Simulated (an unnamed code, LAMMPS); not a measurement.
# Ionic liquid BMIM+ TFSI- on graphene at 450 K (184 atoms): cost and accuracy of settings, part 3 of 3

Aim: see how far forces, energy and pressure of ionic liquid BMIM+ TFSI- on graphene at 450 K (184 atoms) move when the settings change, and what each change costs. A setting counts as converged where the r.m.s. difference of forces stays under 1 % of the r.m.s. force.

unnamed code; Kohn-Sham DFT, PBE+D4, PAW (set soft_2), plane waves.

The cell: 94 C, 9 N, 45 H, 6 S, 12 O and 18 F. The network of contacts between molecules at the start is that of the classical potential that made the cell.

So far. Step 6 (Γ point alone): Forces differ from the reference by 386 meV/Å r.m.s., 45 % of their size, far over a tolerance of 1 %; the energy by +14 meV/atom and the pressure by +0.20 GPa. The setting is coarser than the default on purpose. Step 7 (Support functions low): The session had allowed this step about 5 min.

## (9) What the reference run shows

With the settings judged, the reference run is read for its physics.

Neighbours are counted within 1.85 Å (C-C), 1.34 Å (C-H), 1.62 Å (C-F), 1.79 Å (C-N), 2.21 Å (C-S), 1.93 Å (O-S), 2.02 Å (N-S).

Length of the force by element and coordination:

| element | coordination | atoms | mean length of the force (eV/Å) | spread | least | most |
| --- | --- | --- | --- | --- | --- | --- |
| C | all | 94 | 0.746 | 1.11 | 0.0221 | 4.41 |
| C | 3 | 73 | 0.325 | 0.749 | 0.0221 | 3.12 |
| C | 4 | 21 | 2.21 | 0.888 | 0.695 | 4.41 |
| F | all | 18 | 1.64 | 0.682 | 0.578 | 3.21 |
| H | all | 45 | 1.06 | 0.705 | 0.258 | 3.78 |
| N | all | 9 | 1.97 | 0.675 | 0.437 | 2.84 |
| N | 2 | 3 | 1.60 | 0.822 | 0.437 | 2.20 |
| N | 3 | 6 | 2.15 | 0.493 | 1.68 | 2.84 |
| O | all | 12 | 1.10 | 0.623 | 0.334 | 2.74 |
| S | all | 6 | 2.54 | 1.33 | 0.574 | 3.96 |

Löwdin charges by element and coordination (they lack the spilled electrons, 0.049 e an atom on average):

```
element  coordination  atoms  mean charge (e)  spread    least    most
      C           all     94            0.017   0.208   -0.478   0.666
      C             3     73           0.0303   0.027  -0.0972  0.0607
      C             4     21          -0.0293   0.434   -0.478   0.666
      F           all     18           -0.218  0.0164   -0.248  -0.189
      H           all     45             0.21  0.0292    0.160   0.264
      N           all      9           -0.248   0.438   -0.889  0.0763
      N             2      3           -0.867  0.0178   -0.889  -0.845
      N             3      6           0.0613  0.0115   0.0388  0.0763
      O           all     12           -0.738  0.0175   -0.771  -0.710
      S           all      6             2.17   0.028     2.14    2.22
```

By region:

| region | atoms | mean length of the force (eV/Å) |
| --- | --- | --- |
| solid | 64 | 0.056 |
| liquid | 120 | 1.58 |

States in the cell by windows of 1 eV, zero at the Fermi level; the larger projections on atomic orbitals stand beside the total:

| from (eV) | to (eV) | total | C p | solid | F p | O p | H s | N p |
| --- | --- | --- | --- | --- | --- | --- | --- | --- |
| -18 | -17 | 13.4 | 3.6 | 8.6 | 0.0 | 0.0 | 0.7 | 0.9 |
| -17 | -16 | 17.6 | 4.8 | 10.2 | 0.0 | 0.0 | 1.0 | 1.5 |
| -16 | -15 | 25.5 | 6.9 | 12.4 | 1.0 | 0.1 | 1.1 | 1.9 |
| -15 | -14 | 21.8 | 5.5 | 10.6 | 1.6 | 0.1 | 1.3 | 0.9 |
| -14 | -13 | 17.2 | 6.5 | 9.0 | 2.4 | 0.1 | 0.3 | 1.2 |
| -13 | -12 | 25.5 | 11.5 | 11.6 | 1.5 | 0.1 | 1.7 | 2.5 |
| -12 | -11 | 29.2 | 9.4 | 4.5 | 10.0 | 0.3 | 2.0 | 0.8 |
| -11 | -10 | 40.2 | 17.7 | 15.0 | 9.2 | 0.4 | 2.6 | 1.2 |
| -10 | -9 | 25.2 | 13.7 | 12.6 | 0.8 | 2.2 | 0.7 | 2.6 |
| -9 | -8 | 44.1 | 18.4 | 8.9 | 6.4 | 4.1 | 4.4 | 4.7 |
| -8 | -7 | 79.3 | 34.5 | 26.4 | 23.3 | 6.5 | 3.8 | 2.8 |
| -7 | -6 | 81.6 | 41.0 | 31.2 | 26.2 | 4.3 | 4.2 | 1.8 |
| -6 | -5 | 49.9 | 29.1 | 21.3 | 9.6 | 3.8 | 4.4 | 1.3 |
| -5 | -4 | 57.3 | 25.2 | 17.0 | 2.3 | 18.6 | 3.7 | 5.1 |
| -4 | -3 | 48.5 | 26.2 | 16.6 | 1.1 | 13.2 | 2.9 | 3.5 |
| -3 | -2 | 21.4 | 15.2 | 13.7 | 0.1 | 3.5 | 0.1 | 2.1 |
| -2 | -1 | 4.4 | 4.4 | 4.4 | 0.0 | 0.0 | 0.0 | 0.0 |
| -1 | 0 | 2.6 | 2.6 | 2.6 | 0.0 | 0.0 | 0.0 | 0.0 |
| 0 | 1 | 3.7 | 3.7 | 3.7 | 0.0 | 0.0 | 0.0 | 0.0 |
| 1 | 2 | 16.2 | 13.1 | 10.1 | 0.0 | 0.0 | 0.3 | 2.0 |
| 2 | 3 | 24.5 | 15.9 | 10.1 | 0.6 | 1.1 | 0.6 | 1.0 |
| 3 | 4 | 33.4 | 12.1 | 7.5 | 1.5 | 2.2 | 3.3 | 0.8 |
| 4 | 5 | 39.8 | 11.7 | 5.4 | 1.6 | 1.9 | 4.7 | 1.2 |

Between -26 and -18 eV lie 61 more states.

The stored curve holds about 665 of the 700 electrons; the rest, give or take the few that broadening carries across the Fermi level, lie in deeper levels below its range.

Not all projections were asked for or kept, so they needn't add up to the total.

The levels nearest the highest filled one (over half full), pooled over k-points and spins:

```csv
level less the highest filled one (eV),occupation
-0.474,2
-0.466,2
-0.462,2
-0.462,2
-7.0e-4,2
0,2
0.865,0
0.867,0
1.20,0
1.21,0
1.33,0
1.35,0
```

Planar average of the electrostatic potential energy along the normal, with the Fermi level as zero, after a running mean with a triangular window 4 Å wide at its base:

```
height (Å)  potential energy (eV)
       0.0                  -9.14
       0.7                  -6.10
       1.3                  -3.16
       2.1                  -3.35
       2.7                  -6.47
       3.4                  -9.18
       4.1                  -5.72
       4.7                  -1.98
       5.5                   0.65
       6.1                  -0.37
       6.8                  -2.54
       7.5                  -3.32
       8.1                  -2.52
       8.9                  -0.71
       9.5                   0.26
      10.2                   0.05
      11.0                  -1.32
      11.5                  -2.33
      12.3                  -2.78
      12.9                  -2.62
      13.6                  -2.05
      14.4                  -1.44
      14.9                  -0.89
      15.7                  -0.20
      16.3                   0.19
      17.0                   0.18
      17.8                  -0.73
      18.4                  -1.84
      19.1                  -3.01
      19.7                  -3.09
      20.4                  -1.85
      21.2                   0.27
      21.8                   1.32
      22.5                  -1.14
      23.1                  -4.94
      23.8                  -8.97
```

Electrostatic potential energy in the cb plane at fractional x = 0.114, with atoms of C and N and H and S and O and F within 0.2 Å of it. With pseudopotentials it is smooth inside the atoms' cores, unlike the true potential.

Ten even steps from '0' (-42 eV) to '9' (8 eV), each cell a mean:
```
99841389999999999999999999999999999983453530
99610069999998889999999999999999999984577610
99720279999986458999999999999999999998888841
99864589999853017999999999999999999999999875
99730279999865237999999999999999999999999875
99610069999988778999999999999999999999999876
99730279999998888999999999999999999999998548
99976789999999888899999999999999999999998668
99998899999998777899999998899999998999999999
99999999999987314899999951269999831389999999
99988899999986102679999820048888600179999999
99864689999997314228999951057775400389999999
99720179999998777558999986666641014799999999
99710069999999999999999999877621105899999999
99842489999999999999999999888720116899999999
99852589999999999999999999998863236999999999
99710079999999999999999999999987524899999999
99710079999999999999999999999999634899999999
99863589999999999999999999999999978999999999
99988899999999999999999999999999999999999999
99998999999999999999999999999999999999998999
99998999999999999999999999999999999999876788
99987899999999999999999999999999999998742476
```
Columns run along c (16.0 Å, from fractional 0.08 to 0.75 of the cell; values clipped at the 3rd and 97th percentile), rows up along b (8.5 Å). Atoms in or near the plane, at fractional coordinates: C at (0.14, 0.25), C at (0.14, 0.42), C at (0.14, 0.75), C at (0.14, 0.92), N at (0.73, 0.93), H at (0.65, 0.95), H at (0.34, 0.48), S at (0.56, 0.39), O at (0.59, 0.53), F at (0.46, 0.53).

Valence density in the cb plane at fractional x = 0.114, with atoms of C and N and H and S and O and F within 0.2 Å of it. It is the smooth field of the valence electrons, not physical close to the nuclei.

Ten steps, logarithmic in the rise over the least value, from '0' (0 e/Å³) to '9' (11 e/Å³), each cell a mean:
```
01111000000000000000000145555677644332000000
23322100000000000000000134444677642221000000
45442100000000000000000012223567531100000000
56542100000000000000000000012355431100000000
55542100000000000000000000012344432100000000
34432100000000000000000000013444443100000000
12333100000000000000000000013543332101121000
12333100000011100000111000012332111002343100
23443100000244310001344210001110000012564210
45554210001588631013677520000000000012454310
46665420002699742124788630000000000012344321
35556531002588743345687520000000001111233331
23344421001345444455665310000000012221112321
11122210000122334553453100000000012321001110
00000000000011223444543100000000012210000000
00000000000011112345654200000000000100000000
00000000000011111235675210000000000000000000
00000000000001100124665210000000000000000000
00000000000001110013443100000000000000000000
00000000000001110001221000111100111000000000
00000000000001110000000001222211222110000000
00000000000000100000000012344322333321000000
00000000000000000000000124555445544432000000
```
Columns run along c (16.0 Å, from fractional 0.27 to 0.94 of the cell), rows up along b (8.5 Å). Atoms in or near the plane, at fractional coordinates: N at (0.73, 0.93), H at (0.86, 0.63), H at (0.65, 0.95), H at (0.34, 0.48), S at (0.56, 0.39), O at (0.59, 0.53), F at (0.46, 0.53).

Mean Löwdin charges: C +0.02, F -0.22, H +0.21, N -0.25, O -0.74, S +2.17 e (they miss 1.3 % of the electrons, so they add up to more than the cell's charge).

## (10) Structure statistics

Bonds and neighbours are counted at the geometry of the runs.

Density 1.67 g/cm³, 10.93 Å³ an atom.

g(r), total and by pair (bins of 0.2 Å):

| r (Å) | total | C-C | C-H | C-F | C-O | C-N | C-S |
| --- | --- | --- | --- | --- | --- | --- | --- |
| 0.90 | 0.05 | 0.00 | 0.20 | 0.00 | 0.00 | 0.00 | 0.00 |
| 1.10 | 1.75 | 0.00 | 7.00 | 0.00 | 0.00 | 0.00 | 0.00 |
| 1.30 | 0.67 | 0.29 | 0.00 | 3.62 | 0.00 | 4.70 | 0.00 |
| 1.50 | 3.07 | 9.31 | 0.00 | 0.93 | 0.00 | 4.10 | 0.00 |
| 1.70 | 0.38 | 0.00 | 0.00 | 0.00 | 0.00 | 0.00 | 1.80 |
| 1.90 | 0.22 | 0.00 | 0.05 | 0.00 | 0.00 | 0.00 | 0.81 |
| 2.10 | 0.80 | 0.12 | 1.40 | 0.00 | 0.00 | 0.40 | 0.00 |
| 2.30 | 0.51 | 0.14 | 0.44 | 0.00 | 0.00 | 0.94 | 0.00 |
| 2.50 | 2.21 | 6.18 | 0.39 | 0.00 | 0.88 | 0.74 | 0.00 |
| 2.70 | 0.61 | 0.00 | 0.44 | 0.00 | 0.39 | 0.40 | 0.00 |
| 2.90 | 1.15 | 2.20 | 0.64 | 0.45 | 0.09 | 0.11 | 0.00 |
| 3.10 | 0.55 | 0.02 | 0.57 | 0.69 | 0.53 | 0.10 | 0.15 |
| 3.30 | 0.64 | 0.35 | 0.61 | 0.78 | 0.53 | 0.26 | 0.00 |
| 3.50 | 0.60 | 0.06 | 0.59 | 1.00 | 0.93 | 0.45 | 0.23 |
| 3.70 | 1.76 | 4.65 | 0.48 | 0.69 | 0.67 | 0.41 | 0.10 |
| 3.90 | 0.61 | 0.27 | 0.52 | 0.63 | 0.51 | 0.25 | 0.47 |
| 4.10 | 0.98 | 1.23 | 0.70 | 0.76 | 0.76 | 0.51 | 0.50 |
| 4.30 | 1.55 | 3.55 | 0.61 | 0.90 | 0.39 | 0.51 | 1.07 |
| 4.50 | 0.69 | 0.30 | 0.65 | 0.66 | 0.66 | 0.74 | 1.25 |
| 4.70 | 0.75 | 0.32 | 0.56 | 0.96 | 0.81 | 0.56 | 1.03 |
| 4.90 | 1.11 | 1.82 | 0.61 | 0.79 | 0.62 | 0.75 | 0.95 |
| 5.10 | 1.60 | 3.71 | 0.67 | 0.92 | 0.57 | 0.84 | 1.13 |
| 5.30 | 0.80 | 0.33 | 0.63 | 1.04 | 0.91 | 0.67 | 0.87 |
| 5.50 | 0.95 | 0.91 | 0.70 | 0.89 | 0.84 | 0.72 | 1.25 |
| 5.70 | 0.87 | 0.89 | 0.60 | 0.79 | 0.92 | 0.49 | 0.79 |
| 5.90 | 0.91 | 0.83 | 0.72 | 0.94 | 0.81 | 0.87 | 0.69 |
| 6.10 | 1.40 | 2.61 | 0.69 | 0.97 | 0.86 | 0.91 | 1.14 |
| 6.30 | 0.75 | 0.32 | 0.72 | 0.96 | 0.73 | 0.86 | 0.89 |

Bonds by pair of elements; cutoffs follow the first minimum of g(r), held within bounds set by covalent radii, and pairs that aren't listed don't count as bonded:

```csv
pair A-B,cutoff (Å),bonds,mean length (Å),spread (Å),shortest (Å),B about A,A about B
C-C,1.85,108,1.43,0.026,1.36,2.30,2.30
C-H,1.34,45,1.09,0.033,1,0.479,1
C-F,1.62,18,1.37,0.035,1.3,0.191,1
C-N,1.79,18,1.39,0.048,1.30,0.191,2
C-S,2.21,6,1.81,0.037,1.77,0.064,1
O-S,1.93,12,1.46,0.021,1.44,1,2
N-S,2.02,6,1.60,0.036,1.54,0.667,1
```

How many atoms have how many bonded neighbours:

| element | mean | 1 | 2 | 3 | 4 |
| --- | --- | --- | --- | --- | --- |
| C | 3.22 | 0 | 0 | 73 | 21 |
| F | 1 | 18 | 0 | 0 | 0 |
| H | 1 | 45 | 0 | 0 | 0 |
| N | 2.67 | 0 | 3 | 6 | 0 |
| O | 1 | 12 | 0 | 0 | 0 |
| S | 4 | 0 | 0 | 0 | 6 |

Bond angles, per cent of each kind in bins of 5°:

```csv
angle (°),C-C-C,C-C-H,H-C-H,H-C-N,C-N-C
95–100,0.0,2.2,0.0,3.7,0.0
100–105,0.0,11.1,22.2,18.5,0.0
105–110,0.5,31.1,37.0,14.8,27.8
110–115,2.5,24.4,33.3,22.2,5.6
115–120,48.5,13.3,7.4,14.8,0.0
120–125,48.5,4.4,0.0,18.5,22.2
125–130,0.0,2.2,0.0,3.7,44.4
130–135,0.0,6.7,0.0,3.7,0.0
135–140,0.0,4.4,0.0,0.0,0.0
```

Bond angles (no mean is given where the spread exceeds 20°):

```
angle  count  mean (°)  spread (°)
C-C-C    198       120         1.5
C-C-H     45       113         9.5
H-C-H     27       108         4.4
H-C-N     27       113           9
C-N-C     18       120         8.7
```

Bond length by coordination (bonds to H left out):

```csv
element,coordination,atoms,mean bond length (Å)
C,3,73,1.42
C,4,21,1.48
N,2,3,1.60
N,3,6,1.39
```

Rings of the network by King's shortest-path rule, up to 12 atoms, one path for each pair of neighbours; H, halogens, alkali and alkaline-earth atoms are left out, and the last column divides by all other atoms, bonded or not:

```
ring size (atoms)  rings  per network atom
                5      3             0.025
                6     32             0.264
```

First main peaks of g(r), for some of the pairs, lie near 1.43 Å (C-C), 1.09 Å (C-H), 1.37 Å (C-F), 1.39 Å (C-N) and 1.81 Å (C-S). With the cutoffs above, 78 % of C atoms have 3, all F atoms have 1, all H atoms have 1 and 67 % of N atoms have 3 bonded neighbours. The C-C-C angle averages 120° with a spread of 1.5°. Rings of 6 atoms are the most common (91 % of those counted); sizes run from 5 to 6.

The surroundings of C159, which bears the longest force, nearest first, numbered as they follow in the input and with coordinates relative to it.

```
atom      x      y      z  distance (Å)  bonds  Löwdin charge (e)     Fx     Fy  Fz (eV/Å)
C159   0.00   0.00   0.00          0.00      4               0.62   4.15  -0.99      -1.14
F160  -0.23  -0.97  -0.86          1.32      1              -0.19  -0.99  -1.62       0.47
F161   0.85   0.77  -0.81          1.41      1              -0.25  -0.85   0.41       1.10
F162   0.89  -0.45   1.01          1.42      1              -0.23  -2.05   0.64      -1.28
S156  -1.62   0.77   0.48          1.86      4               2.20  -0.64  -0.67       0.59
N155  -1.20   2.21  -0.03          2.52      2              -0.89  -1.94  -0.17      -0.94
O158  -2.68   0.15  -0.30          2.70      1              -0.72   0.42   0.47      -1.03
O157  -1.84   0.57   1.89          2.70      1              -0.73   0.63   0.50       0.52
O165   1.08   2.46   1.07          2.90      1              -0.76  -0.30   0.14      -0.05
F169   0.31  -2.93   0.89          3.08      1              -0.24   0.58  -1.17       0.81
S163  -0.27   3.00   0.91          3.14      4               2.22   2.95   0.22       2.54
```

The column of bonds counts only the pairs C-C within 1.85 Å, C-H within 1.34 Å, C-F within 1.62 Å, C-N within 1.79 Å, C-S within 2.21 Å, O-S within 1.93 Å, N-S within 2.02 Å; other neighbours, such as metal atoms beside each other in a compound, aren't counted, and periodic images can show an atom twice.

## (11) Summary of results

| Quantity | Value |
| --- | --- |
| free energy per atom | -296.3312 eV/atom |
| pressure | 1.265 GPa |
| r.m.s. force component | 0.8564 eV/Å |
| wall time of the 5 DFT runs | 40 min |

In words: No finished run tests a higher cutoff or a denser k-mesh on its own, so convergence there is open. Of the numerical variants, Γ point alone (45 %) lies over 1 %. The change to rPW86 exchange with PBE correlation+rVV10 moves the forces by 127 meV/Å r.m.s. (15 %).

No gap is quoted: the bands of a honeycomb sheet meet or nearly meet at one point of the zone, so the spacing of levels depends on whether the mesh holds it and on how the neighbours disturb the sheet. With the cutoffs above, 78 % of C atoms have 3, all F atoms have 1, all H atoms have 1 and 67 % of N atoms have 3 bonded neighbours.

Caveats: The force components of 0.86 eV/Å r.m.s. reflect the temperature of the frame as well as the gap between the generating potential and DFT, above all in bond lengths inside molecules. The pressure of a single frame lacks the kinetic term.

Wall times in the study that this comes from, which may hold more runs than are used here (H45C94S6N9O12F18, 184 atoms), on shared hosts:

| program | run | level | k-mesh | cutoff | hardware | wall time |
| --- | --- | --- | --- | --- | --- | --- |
| unnamed code | SCF and DOS | PBE+D4 | 2×2×1 | 420 eV | 4 threads of Arm Neoverse V2 | 5 min |
| unnamed code | SCF and DOS | – | 2×2×1 | 420 eV | 4 threads of Arm Neoverse V2 | 5.1 min |
| unnamed code | SCF and DOS (stopped at its time limit) | r2SCAN+D4 | 2×2×1 | 500 eV | 4 threads of Arm Neoverse V2 | 24 min |
| unnamed code | SCF and DOS (altered settings) | PBE+D4 | 1×1×1 | 420 eV | 4 threads of Arm Neoverse V2 | 50 s |
| unnamed code | SCF (stopped at its time limit) | PBE+D4, low-accuracy support functions | 2×2×1 | 420 eV | 4 threads of Arm Neoverse V2 | 5 min |

[Logs are printed without paths, hosts, clocks, repeated set-up lines and the standing remarks that a program may print on its own settings, such as how far it seeks lower states.]

[Hosts, paths, dates, database ids (printed as entryN), source tags and the programs' standing remarks are cut or masked in the printed files.]
